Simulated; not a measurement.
# Is the response still linear at 0.5 V/Å? honeycomb SnS bilayer, AA'

The dipole of a slab grows in proportion to a weak field along its normal. Does the weak-field slope carry to a strong field?

Set-up. Plane waves with PAW datasets (the program's set soft_2), PBEsol-D3(BJ); atoms held at their relaxed places, 18 Å of vacuum, dipole correction, cell area 11.39 Å², 12×12 k-points, smearing 0.02585 eV. Without field the slab has a gap of 1.26 eV.

| run | field (V/Å) | dipole (e·Å) |
| --- | --- | --- |
| run 1 | −0.10 | 0.05556 |
| run 2 | 0.00 | 0.10826 |
| run 3 | 0.10 | 0.16067 |
| run 4 | 0.50 | ? |

**Question.** What value belongs in the row marked “?”, and how far can the other rows tell?

A least-squares line through the 3 rows shown has slope 0.525550 and intercept 0.108163; no row lies more than 0.00010 e·Å off it. A perfect conductor with that slope would be 180.95 × 0.52555 / 11.39 = 8.35 Å thick. At 0.50 it gives 0.525550 × 0.50 + 0.108163 = 0.37094 e·Å, beyond the rows fitted. Rounding and scatter of the rows alone allow about ±0.00048 e·Å there.

The run itself gives 0.36828 e·Å: a miss of −0.00266 e·Å. That is 1.0 % of the induced dipole, a small departure from the straight line; meanwhile the gap has gone from 1.26 eV to 1.57 eV.

**Limits.** Ions are held, so this is the electronic response. Of the series that stay linear within 1 %, this collection keeps about one in seven, and it keeps all that bend.

Wall times in the study that this comes from, which may hold more runs than are used here (SnS, 4 atoms, k-mesh 12×12×1, cutoff 420 eV), all on 4 threads of Arm Neoverse V2, shared host:

| run | level | runs | wall time |
| --- | --- | --- | --- |
| cell relaxation | PBEsol-D3(BJ) | 1 | 42 s |
| SCF, bands and DOS | PBEsol-D3(BJ) | 2 | 14 to 15 s each |
| SCF and bands | PBEsol-D3(BJ) | 3 | 8.4 to 8.8 s each |
| relaxation of atoms | PBEsol-D3(BJ) | 2 | 15 to 16 s each |
| SCF and bands | PBE, spin-orbit | 2 | 49 to 60 s each |
